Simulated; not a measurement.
# A defect in a wire: GaP wire along [110], 2 atoms a period, H-terminated, H placed on top of one Ga, part 2 of 4

Wanted: the relaxed defect and the transmission past it, beside the channels of the perfect wire.

DFT PBE, plane waves, PAW; relaxation of a wire's period (the session's first sound run).

So far. Step 2 (The relaxed wire): The cell's length comes to 3.966 Å with spin left out.

### 3. Bands of the perfect wire

This step: DFT PBE, plane waves, PAW; channels and complex bands of a perfect wire.

At the relaxed period the Bloch states of the perfect wire are found at each energy: those that move forward count the open channels, and those that decay describe how a disturbance dies away inside the wire itself. An energy step of 0.035 eV is under the 0.039 eV that the program asks for its thermal average at 300 K.

input.yaml reads:

```yaml
crystal:
  lattice:
    - [9.915, 0.0, 0.0]
    - [0.0, 9.38, 0.0]
    - [0.0, 0.0, 3.9661700901]
  atoms:
    - { symbol: H, position: [0.352263935, 0.353035414, 0.0] }
    - { symbol: Ga, position: [0.425829113, 0.5, 0.0] }
    - { symbol: P, position: [0.564082276, 0.5, 0.5] }
    - { symbol: H, position: [0.657196683, 0.38514688, 0.5] }
    - { symbol: H, position: [0.657196683, 0.61485312, 0.5] }
    - { symbol: H, position: [0.352263935, 0.646964586, 0.0] }
kpoints:
  mp_grid: { grid: [1, 1, 21] }
scf:
  occupations: { method: fermi_dirac, width: 0.05 }
hamiltonian:
  xc: pbe
output:
  transmission:
    e_range: [-1.26, 1.26]
    de: 0.035
    kmesh: [1, 1]
    reduced_basis: true
    leads: [[0, 0]]
basis:
  ecutwfc: "350 eV"
```

On the command line:

```
dft run input.yaml --threads 4 --pin off --max-ram 16384MiB --backend cpu --events-out ev --progress --plain --runs-dir out
```

Numbers of over 12 decimals in the logs are rounded to 6 here.

Log:

```text
Warning: basis.ecutwfc = 350 eV is below the records' recommended 420 eV, and the density's cutoff is lower with it unless basis.ecutrho_ratio is high enough to keep the records' density cutoff: compare with a run at a higher cutoff
[...]
Crystal: 6 atoms, lattice volume = 368.865 Å³
Basis set: ecut = 350 eV, 5467 PW (Γ)
Bands: 17, of which v1, the nominal top of the filled ones, is band 11 counted from 1 (10 counted from 0)
Symmetry: 4 space group operations
[...]
k-points: 11 of 21
[...]
SCF iter   1: F=—  HF=-4602.122504 eV  |F-HF|=—  |Δ(HF+E_count)|=         —  Δρ=1.87e-3  dr2=3.92e-2  ethr=1.77e-3  ⟨swp⟩=7.2  Hψ=1287  notcnv=0
[...]
SCF iter   7: F=-4602.119298 eV  HF=-4602.119298 eV  |F-HF|=2.50e-8  |Δ(HF+E_count)|=   4.07e-7  Δρ=1.76e-6  dr2=7.76e-9  ethr=4.55e-10  ⟨swp⟩=10.9  Hψ=844  notcnv=0
SCF 1 converged in 7 iterations: F = -4602.119298 eV  dr2 = 7.76e-9
[...]
transmission: 5 of 30 steps passed
transmission: 10 of 30 steps passed
[...]
transmission: 30 of 30 steps passed
Second SCF, for the conductance: iteration 1, dr2 1.054e-8 eV
Second SCF, for the conductance: iteration 2, dr2 1.067e-8 eV
Second SCF, for the conductance: iteration 3, dr2 1.925e-9 eV
transmission: 5 of 30 steps passed
transmission: 10 of 30 steps passed
[...]
transmission: 30 of 30 steps passed
SCF converged after 7 iterations
Free energy (F): -4602.119298 eV
[...]
Internal energy: -4602.119298 eV  (E = F + TS)
E sigma→0 (E₀):  -4602.119298 eV
Fermi energy:    -2.670140 eV
[...]
--- Band table (eV; the first three rows and the last of 11) ---
  k-point 0: bands = [... 7 lower, -8.8723, -5.7868, -5.7614, -4.6810, -0.6727, 0.2919, 0.6403, 0.9900, ... 2 higher]
  k-point 1: bands = [... 7 lower, -8.8670, -5.8157, -5.7576, -4.7548, -0.5340, 0.2975, 0.6461, 0.9986, ... 2 higher]
  k-point 2: bands = [... 7 lower, -8.8514, -5.9128, -5.7467, -4.9288, -0.1590, 0.3096, 0.6617, 1.0234, ... 2 higher]
  k-point 10: bands = [... 7 lower, -8.6173, -7.5068, -5.5995, -5.5941, 0.4751, 0.6002, 0.9347, 1.8760, ... 2 higher]
--- Transmission ---
  basis      : 683 plane waves across, 5 finite elements along
  points     : 1, standing for a mesh of 1 x 1
  filling    : by a second SCF (3 iterations) under fermi_dirac of width 0.025852 eV on a mesh of 1 x 1 x 43, whose Fermi level is -2.672854 eV
  energies   : 73 from -1.260000 to 1.260000 eV about the Fermi level, 0.035000 eV apart; the leads are filled to 0.000000 eV, and channels, transmission and decay are at 0.000000 eV
  crystal 0  : H4Ga1P1, at the sites [0, 0], period 3.9662 Å: whole cells are its period
    offset         : up to 0.0000 Å between an atom of the period and one for which it stands
    channels       : 0.000000e0 a spin
    conductance    : none, crystal 0 has no channel at the energies, or these end too early or step too widely for 300 K: set another output.transmission.e_range or a lower de, or, where they end at an eighth of basis.ecutwfc, a higher one
    slowest decay  : 0.2148 /Å at (0.0000, 0.0000)
```

The job ended after 75 s (4 threads of Arm Neoverse V1, shared host; peak memory 0.73 GiB; 4 min of CPU time).

Numbers from this step:

```
channels at the energy nearest the Fermi level, one spin        : 0
slowest decay in the lead at the energy nearest the Fermi level : 0.2148 Å⁻¹
band gap                                                        : 4.008 eV
```

The open channels of the lead, one spin stays at 0 for energy from -1.26 to 1.26 eV.

The slowest values at each energy, most degenerate partners merged, listed up to 1.5 1/Å. Table of Im kz of the slowest decaying states by energy, zero at the Fermi level:

```
energy (eV)  decay 1 (Å⁻¹)  decay 2 (Å⁻¹)  decay 3 (Å⁻¹)  decay 4 (Å⁻¹)
     -1.190          0.189          0.599          0.739           1.10
     -1.015          0.199          0.598          0.740           1.08
     -0.805          0.208          0.595          0.739           1.05
     -0.595          0.213          0.590          0.737           1.02
     -0.385          0.216          0.583          0.733          0.996
     -0.210          0.216          0.576          0.728          0.972
      0.000          0.215          0.566          0.722          0.943
      0.210          0.211          0.554          0.714          0.912
      0.385          0.207          0.543          0.706          0.885
      0.595          0.199          0.529          0.696          0.853
      0.805          0.189          0.512          0.684          0.818
      1.015          0.177          0.494          0.671          0.782
      1.190          0.164          0.477          0.660          0.751
```

By hand: a barrier of this wire, of length L, would pass T ∝ exp(−2κL) at this energy; with κ = 0.215 Å⁻¹ one decade takes ln 10 / (2κ) = 5.36 Å.

At the computed energy nearest the Fermi level there are 0 channels a spin; the gap is 4.01 eV.

(Part 2 of 4 ends here.)

[Logs are printed without paths, hosts, clocks, repeated set-up lines and the standing remarks that a program may print on its own settings, such as how far it seeks lower states.]

[Hosts, paths, dates, database ids (printed as entryN), source tags and the programs' standing remarks are cut or masked in the printed files.]
